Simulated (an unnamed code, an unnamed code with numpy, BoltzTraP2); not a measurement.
**Strain and the band edges of PbO (invented, zincblende type)**

What does a small strain do to the gap and valleys of PbO (invented, zincblende type)? The cell was relaxed beforehand at this level; its volume lies 48.4 % over that of the starting entry.

Program: the unnamed code. Level of theory: DFT PBE, scalar-relativistic, plane waves, PAW. Results are calculated unless marked as measured.

Most raw output is cut from this account.

## 1. The structure

It takes space group F-43m (No. 216, cubic). Conventional cell: a = 5.663 Å, b = 5.663 Å, c = 5.663 Å, α = 90.00°, β = 90.00°, γ = 90.00°. Pb has 4 O at 2.45 Å nearest. O has 4 Pb at 2.45 Å nearest. Farther neighbours and most contacts between anions are not listed.

## 2. Tight relaxation

The runs that follow take small differences, which need a base closer to rest than an ordinary relaxation gives.

input.yaml reads:

```yaml
crystal:
  lattice:
    - [0.0, 2.8313267974, 2.8313267974]
    - [2.8313267974, 0.0, 2.8313267974]
    - [2.8313267974, 2.8313267974, 0.0]
  atoms:
    - { symbol: Pb, position: [0.0, 0.0, 0.0] }
    - { symbol: O, position: [0.75, 0.75, 0.75] }
kpoints:
  mp_grid: { grid: [12, 12, 12] }
hamiltonian:
  xc: pbe
scf:
  occupations: { method: fixed }
output:
  forces: true
  stress: true
  eigenvalues: true
relax:
  adjacent_minimum: "off"
  f_tol: 0.001
  max_steps: 60
  cell: { stress_tol: 0.01 }
```

Command:

```sh
$ dft run input.yaml --threads 2 --pin off --max-ram 5120MiB --backend cpu --events-out ev --progress --plain --runs-dir out
```

Wall time 9.5 s (2 threads of Arm Neoverse V2, shared host); peak memory 0.35 GiB; 19 s of CPU time.

Little changed from the start: no atom moved by 0.005 Å and no cell edge by 0.1 %.

Numbers from this step:

```yaml
free_energy: -12473.1625 eV
pressure: 0.001682 GPa
energy_per_atom: -6236.5812 eV
volume_per_atom: 22.71 Å³
vbm_k: 0.25, -0.5, -0.25
cbm_k: 0, -0.5, -0.5
gap_on_the_ground_state_mesh: 0.5211 eV
direct_gap_on_the_ground_state_mesh: 0.7011 eV
```

## 3. Effective masses

The curvature is taken from levels at small steps around each extremum, in 13 directions and at two step lengths.

input.yaml reads:

```yaml
crystal:
  lattice:
    - [0.0, 2.8319046313, 2.8319046313]
    - [2.8319046313, 0.0, 2.8319046313]
    - [2.8319046313, 2.8319046313, 0.0]
  atoms:
    - { symbol: Pb, position: [0.0, 0.0, 0.0] }
    - { symbol: O, position: [0.75, 0.75, 0.75] }
kpoints:
  mp_grid: { grid: [12, 12, 12] }
hamiltonian:
  xc: pbe
scf:
  occupations: { method: gaussian, width: 0.01 }
  n_extra_bands: 8
output:
  eigenvalues: true
  eigenstates:
    kpoints:
      - [0.0, -0.5, -0.5]
      - [0.0, -0.496394307, -0.496394307]
      - [0.003605693, -0.5, -0.496394307]
      - [0.003605693, -0.496394307, -0.5]
      - [0.00254961, -0.49745039, -0.49490078]
      - [-0.00254961, -0.49745039, -0.5]
      - [0.00254961, -0.49490078, -0.49745039]
      - [-0.00254961, -0.5, -0.49745039]
      [... 98 more points cut here ...]
checkpoint:
  read: start.run
  write: ck
  compress: false
  write_wavefunctions: false
  write_every: 100000
```

The job ended after 6 s (2 threads; peak memory 0.34 GiB; 12 s of CPU time).

This step gave:

- gap: 0.5211 eV
- least direct gap at the extrema: 0.7011 eV

Principal masses from central differences at 0.008 and 0.03 1/Å; none where several bands meet, where no mass tensor could be fitted or where the gap at the point is too small for a parabola. Band extrema:

| band | point | k1 | k2 | k3 | valleys in the zone | degeneracy | E - E_VBM (eV) | direct gap there (eV) | m1 (m_e) | m2 (m_e) | m3 (m_e) | DOS mass of one valley (m_e) | conductivity mass (m_e) | non-parabolicity (1/eV) |
| --- | --- | --- | --- | --- | --- | --- | --- | --- | --- | --- | --- | --- | --- | --- |
| conduction | X | 0 | -0.5 | -0.5 | 3 | 1 | 0.5211 | 0.7011 | 0.387 | 0.391 | 0.391 | 0.39 | 0.39 | - |
| valence | W | 0.25 | -0.5 | -0.25 | 6 | 1 | 0 | 2.467 | 0.73 | 0.73 | 3 | 1.17 | 0.977 | - |

The refined gap is 0.521 eV, within a few meV of the value on the ground-state mesh. Spin–orbit coupling is left out, and with these heavy atoms it can move the edges and change the masses.

## 4. Strained cell: uniform, +0.5 %

Uniform scaling of the cell gives the volume potentials and the stiffness against it.

The cell differs from the one that the last finished run ended in (a 4.005 → 4.025 Å, b 4.005 → 4.025 Å, c 4.005 → 4.025 Å).

input.yaml reads:

```yaml
crystal:
  lattice:
    - [0.0, 2.8460641544, 2.8460641544]
    - [2.8460641544, 0.0, 2.8460641544]
    - [2.8460641544, 2.8460641544, 0.0]
  atoms:
    - { symbol: Pb, position: [0.0, 0.0, 0.0] }
    - { symbol: O, position: [0.75, 0.75, 0.75] }
kpoints:
  mp_grid: { grid: [8, 8, 8] }
hamiltonian:
  xc: pbe
scf:
  occupations: { method: gaussian, width: 0.01 }
  n_extra_bands: 6
output:
  forces: true
  stress: true
  eigenvalues: true
  eigenstates:
    kpoints:
      - [0.0, 0.5, 0.5]
      - [0.5, 0.0, 0.5]
      - [0.5, 0.5, 0.0]
      - [-0.25, 0.5, 0.25]
      - [0.5, -0.25, 0.25]
      - [-0.25, 0.25, 0.5]
  write_potential: true
  volumetric_format: npy
```

Wall time 1.7 s (2 threads); peak memory 0.3 GiB; 3.2 s of CPU time.

From the run's Fermi level; bands 1 to 10 are filled. Levels at the listed points:

| k1 | k2 | k3 | band 8 (eV) | band 9 (eV) | band 10 (eV) | band 11 (eV) | band 12 (eV) | band 13 (eV) |
| --- | --- | --- | --- | --- | --- | --- | --- | --- |
| 0 | 0.5 | 0.5 | -3.499 | -3.499 | -0.4594 | 0.2787 | 5.425 | 5.425 |
| 0.5 | 0 | 0.5 | -3.499 | -3.499 | -0.4594 | 0.2787 | 5.425 | 5.425 |
| 0.5 | 0.5 | 0 | -3.499 | -3.499 | -0.4594 | 0.2787 | 5.425 | 5.425 |
| -0.25 | 0.5 | 0.25 | -3.828 | -3.77 | -0.2788 | 2.208 | 2.934 | 4.851 |
| 0.5 | -0.25 | 0.25 | -3.828 | -3.77 | -0.2788 | 2.208 | 2.934 | 4.851 |
| -0.25 | 0.25 | 0.5 | -3.828 | -3.77 | -0.2788 | 2.208 | 2.934 | 4.851 |

The pressure is -0.90 GPa.

The run ends at a pressure of -0.90 GPa.

## 5. Strained cell: uniform, -0.5 %

The opposite sign, so that central differences cancel the even orders.

The cell differs from the one that the last finished run ended in (a 4.025 → 3.985 Å, b 4.025 → 3.985 Å, c 4.025 → 3.985 Å).

input.yaml: that of step 4 with these lines changed.

```diff
@@ -2,5 +2,5 @@
   lattice:
-    - [0.0, 2.8460641544, 2.8460641544]
-    - [2.8460641544, 0.0, 2.8460641544]
-    - [2.8460641544, 2.8460641544, 0.0]
+    - [0.0, 2.8177451081, 2.8177451081]
+    - [2.8177451081, 0.0, 2.8177451081]
+    - [2.8177451081, 2.8177451081, 0.0]
   atoms:
```

Wall time 1.6 s (2 threads); peak memory 0.3 GiB.

From the run's Fermi level; bands 1 to 10 are filled. Levels at the listed points:

| k1 | k2 | k3 | band 8 (eV) | band 9 (eV) | band 10 (eV) | band 11 (eV) | band 12 (eV) | band 13 (eV) |
| --- | --- | --- | --- | --- | --- | --- | --- | --- |
| 0 | 0.5 | 0.5 | -3.645 | -3.645 | -0.4208 | 0.2413 | 5.564 | 5.564 |
| 0.5 | 0 | 0.5 | -3.645 | -3.645 | -0.4208 | 0.2413 | 5.564 | 5.564 |
| 0.5 | 0.5 | 0 | -3.645 | -3.645 | -0.4208 | 0.2413 | 5.564 | 5.564 |
| -0.25 | 0.5 | 0.25 | -3.99 | -3.924 | -0.2414 | 2.204 | 3.018 | 4.925 |
| 0.5 | -0.25 | 0.25 | -3.99 | -3.924 | -0.2414 | 2.204 | 3.018 | 4.925 |
| -0.25 | 0.25 | 0.5 | -3.99 | -3.924 | -0.2414 | 2.204 | 3.018 | 4.925 |

The pressure is 0.97 GPa.

The run ends at a pressure of 0.97 GPa.

## 6. Strained cell: along z, +0.5 %

A stretch along z lowers the symmetry: it can split degenerate edges and shift valleys on the z axis against those on x and y.

The cell differs from the one that the last finished run ended in (a 3.985 → 4.015 Å, b 3.985 → 4.015 Å, c 3.985 → 4.005 Å).

input.yaml: that of step 5 with these lines changed.

```diff
@@ -2,5 +2,5 @@
   lattice:
-    - [0.0, 2.8177451081, 2.8177451081]
-    - [2.8177451081, 0.0, 2.8177451081]
-    - [2.8177451081, 2.8177451081, 0.0]
+    - [0.0, 2.8319046313, 2.8460641544]
+    - [2.8319046313, 0.0, 2.8460641544]
+    - [2.8319046313, 2.8319046313, 0.0]
   atoms:
```

Elapsed: 3.1 s, on 2 threads; peak memory 0.33 GiB; 6.1 s of CPU time.

From the run's Fermi level; bands 1 to 10 are filled. Levels at the listed points:

| k1 | k2 | k3 | band 8 (eV) | band 9 (eV) | band 10 (eV) | band 11 (eV) | band 12 (eV) | band 13 (eV) |
| --- | --- | --- | --- | --- | --- | --- | --- | --- |
| 0 | 0.5 | 0.5 | -3.554 | -3.551 | -0.4533 | 0.2652 | 5.438 | 5.491 |
| 0.5 | 0 | 0.5 | -3.554 | -3.551 | -0.4533 | 0.2652 | 5.438 | 5.491 |
| 0.5 | 0.5 | 0 | -3.536 | -3.536 | -0.4365 | 0.2679 | 5.483 | 5.483 |
| -0.25 | 0.5 | 0.25 | -3.88 | -3.822 | -0.2653 | 2.21 | 2.974 | 4.861 |
| 0.5 | -0.25 | 0.25 | -3.88 | -3.822 | -0.2653 | 2.21 | 2.974 | 4.861 |
| -0.25 | 0.25 | 0.5 | -3.884 | -3.821 | -0.2719 | 2.2 | 2.936 | 4.903 |

At this level the gap is 0.53 eV on the k-mesh of the self-consistent run, which can miss the band edges.

## 7. Strained cell: along z, -0.5 %

The same strain reversed: the difference of the two runs gives the linear term.

The cell differs from the one that the last finished run ended in (a 4.015 → 3.995 Å, b 4.015 → 3.995 Å, γ 59.8 → 60.2°).

input.yaml: that of step 6 with these lines changed.

```diff
@@ -2,4 +2,4 @@
   lattice:
-    - [0.0, 2.8319046313, 2.8460641544]
-    - [2.8319046313, 0.0, 2.8460641544]
+    - [0.0, 2.8319046313, 2.8177451081]
+    - [2.8319046313, 0.0, 2.8177451081]
     - [2.8319046313, 2.8319046313, 0.0]
```

It took 3 s on 2 threads; peak memory 0.33 GiB.

From the run's Fermi level; bands 1 to 10 are filled. Levels at the listed points:

| k1 | k2 | k3 | band 8 (eV) | band 9 (eV) | band 10 (eV) | band 11 (eV) | band 12 (eV) | band 13 (eV) |
| --- | --- | --- | --- | --- | --- | --- | --- | --- |
| 0 | 0.5 | 0.5 | -3.592 | -3.589 | -0.4298 | 0.2537 | 5.496 | 5.549 |
| 0.5 | 0 | 0.5 | -3.592 | -3.589 | -0.4298 | 0.2537 | 5.496 | 5.549 |
| 0.5 | 0.5 | 0 | -3.608 | -3.608 | -0.4473 | 0.2512 | 5.503 | 5.503 |
| -0.25 | 0.5 | 0.25 | -3.938 | -3.873 | -0.2579 | 2.201 | 2.975 | 4.913 |
| 0.5 | -0.25 | 0.25 | -3.938 | -3.873 | -0.2579 | 2.201 | 2.975 | 4.913 |
| -0.25 | 0.25 | 0.5 | -3.933 | -3.874 | -0.2513 | 2.211 | 3.014 | 4.87 |

The run ends at a pressure of 0.32 GPa.

## 8. Strained cell: shear along [111], +0.5 %

A shear along [111] gives the trigonal potential and C44. The ions follow it, since the sublattices can shift against each other.

The cell differs from the one that the last finished run ended in (a 3.995 → 4.025 Å, b 3.995 → 4.025 Å, c 4.005 → 4.025 Å, α 59.9 → 59.3°, β 59.9 → 59.3°, γ 60.2 → 59.3°).

input.yaml, the sections that differ from step 7:

```yaml
crystal:
  lattice:
    - [0.0283190463, 2.8460641544, 2.8460641544]
    - [2.8460641544, 0.0283190463, 2.8460641544]
    - [2.8460641544, 2.8460641544, 0.0283190463]
  atoms:
    - { symbol: Pb, position: [0.0, 0.0, 0.0] }
    - { symbol: O, position: [0.75, 0.75, 0.75] }
relax:
  adjacent_minimum: "off"
  f_tol: 0.002
  max_steps: 30
# kpoints, hamiltonian, scf, output: as in step 7
```

Wall time 7.9 s (2 threads); peak memory 0.36 GiB.

From the run's Fermi level; bands 1 to 10 are filled. Levels at the listed points:

| k1 | k2 | k3 | band 8 (eV) | band 9 (eV) | band 10 (eV) | band 11 (eV) | band 12 (eV) | band 13 (eV) |
| --- | --- | --- | --- | --- | --- | --- | --- | --- |
| 0 | 0.5 | 0.5 | -3.598 | -3.546 | -0.4474 | 0.2637 | 5.449 | 5.532 |
| 0.5 | 0 | 0.5 | -3.598 | -3.546 | -0.4474 | 0.2637 | 5.449 | 5.532 |
| 0.5 | 0.5 | 0 | -3.598 | -3.546 | -0.4474 | 0.2637 | 5.449 | 5.532 |
| -0.25 | 0.5 | 0.25 | -3.91 | -3.846 | -0.2639 | 2.204 | 2.975 | 4.886 |
| 0.5 | -0.25 | 0.25 | -3.91 | -3.846 | -0.2639 | 2.204 | 2.975 | 4.886 |
| -0.25 | 0.25 | 0.5 | -3.91 | -3.846 | -0.2639 | 2.204 | 2.975 | 4.886 |

## 9. Strained cell: shear along [111], -0.5 %

The cell differs from the one that the last finished run ended in (a 4.025 → 3.985 Å, b 4.025 → 3.985 Å, c 4.025 → 3.985 Å, α 59.3 → 60.7°, β 59.3 → 60.7°, γ 59.3 → 60.7°).

input.yaml: that of step 8 with these lines changed.

```diff
@@ -2,5 +2,5 @@
   lattice:
-    - [0.0283190463, 2.8460641544, 2.8460641544]
-    - [2.8460641544, 0.0283190463, 2.8460641544]
-    - [2.8460641544, 2.8460641544, 0.0283190463]
+    - [-0.0283190463, 2.8177451081, 2.8177451081]
+    - [2.8177451081, -0.0283190463, 2.8177451081]
+    - [2.8177451081, 2.8177451081, -0.0283190463]
   atoms:
```

Elapsed: 7.7 s, on 2 threads; peak memory 0.35 GiB; 15 s of CPU time.

From the run's Fermi level; bands 1 to 10 are filled. Levels at the listed points:

| k1 | k2 | k3 | band 8 (eV) | band 9 (eV) | band 10 (eV) | band 11 (eV) | band 12 (eV) | band 13 (eV) |
| --- | --- | --- | --- | --- | --- | --- | --- | --- |
| 0 | 0.5 | 0.5 | -3.599 | -3.546 | -0.4481 | 0.2639 | 5.453 | 5.527 |
| 0.5 | 0 | 0.5 | -3.599 | -3.546 | -0.4481 | 0.2639 | 5.453 | 5.527 |
| 0.5 | 0.5 | 0 | -3.599 | -3.546 | -0.4481 | 0.2639 | 5.453 | 5.527 |
| -0.25 | 0.5 | 0.25 | -3.91 | -3.846 | -0.2641 | 2.204 | 2.975 | 4.886 |
| 0.5 | -0.25 | 0.25 | -3.91 | -3.846 | -0.2641 | 2.204 | 2.975 | 4.886 |
| -0.25 | 0.25 | 0.5 | -3.91 | -3.846 | -0.2641 | 2.204 | 2.975 | 4.886 |

## 10. Deformation potentials

Levels of different cells share no zero. Differences between bands need none; single edges are taken against the potential at the nuclei and a deep semicore band.

This step: DFT PBE, scalar-relativistic, plane waves, PAW (unnamed code with numpy post-processing).

This step gave:

| Quantity | Value |
| --- | --- |
| bulk modulus | 62.6 GPa |
| conduction volume potential | -3.883 eV, from the deepest semicore band |
| valence volume potential | -6.377 eV, from the deepest semicore band |
| C11 | 69.6 GPa |
| C12 | 59 GPa |
| C44 | -6.7 GPa |
| Ξu of the X valleys | 0.527 eV, Herring-Vogt Xi_u of that conduction valley |
| volume deformation potential of the gap | 2.494 eV, dE_gap/dlnV |
| pressure coefficient of the gap | -39.9 meV/GPa |

Central differences at +-0.005; hydro per unit volume strain; trig: xy = yz = xz; mean over a degenerate set; potential at the nuclei: smooth potential under a Gaussian of 0.2 Å, mean over atoms; neither reference gives absolute potentials. Deformation, by row:

| strain | band | point | kx (Å⁻¹) | ky (Å⁻¹) | kz (Å⁻¹) | dE/d(strain), from the electrostatic potential at the nuclei (eV) | the same from the deepest semicore band (eV) | lowest branch less the mean (eV) | highest branch less the mean (eV) |
| --- | --- | --- | --- | --- | --- | --- | --- | --- | --- |
| hydro | conduction | X | -1.109 | 0 | 0 | 0.584 | -3.883 | - | - |
| hydro | valence | W | -1.109 | -0.555 | 0 | -1.91 | -6.377 | - | - |
| zz | conduction | X | -1.109 | 0 | 0 | 0.404 | -4.06 | - | - |
| zz | conduction | X | 0 | 0 | -1.109 | 0.931 | -3.532 | - | - |
| zz | valence | W | -1.109 | -0.555 | 0 | -1.474 | -5.937 | - | - |
| zz | valence | W | -1.109 | 0 | -0.555 | -2.794 | -7.257 | - | - |
| trig | conduction | X | -1.109 | 0 | 0 | -0.038 | -0.029 | - | - |
| trig | valence | W | -1.109 | -0.555 | 0 | 0.003 | 0.013 | - | - |

One per cent more volume, by uniform scaling, moves the gap of 0.52 eV by +25 meV.

## 11. Results

- bulk modulus: 62.6 GPa
- conduction volume potential: -3.883 eV, from the deepest semicore band
- valence volume potential: -6.377 eV, from the deepest semicore band
- C11: 69.6 GPa
- C12: 59 GPa
- C44: -6.7 GPa
- Ξu of the X valleys: 0.527 eV, Herring-Vogt Xi_u of that conduction valley
- volume deformation potential of the gap: 2.494 eV, dE_gap/dlnV
- pressure coefficient of the gap: -39.9 meV/GPa

In words: The gap changes by 2.49 eV per unit of uniform volume strain, and by -40 meV per GPa of hydrostatic pressure. Uniform shrinking of the cell narrows the gap. Differences between bands need no reference. Shifts of a single edge depend on the reference, and neither one used here is absolute. Spin–orbit coupling is left out, which can shift and split bands of the heavier elements. The structure was built on a prototype and is not known to exist; its stability against other structures was not tested. An elastic constant combination is negative: this structure is mechanically unstable.

[Launcher and loader lines and one remark on files are left out of these logs.]

[Logs are printed without paths, hosts, clocks, repeated set-up lines and the standing remarks that a program may print on its own settings, such as how far it seeks lower states.]

[Hosts, paths, dates, database ids (printed as entryN), source tags and the programs' standing remarks are cut or masked in the printed files.]
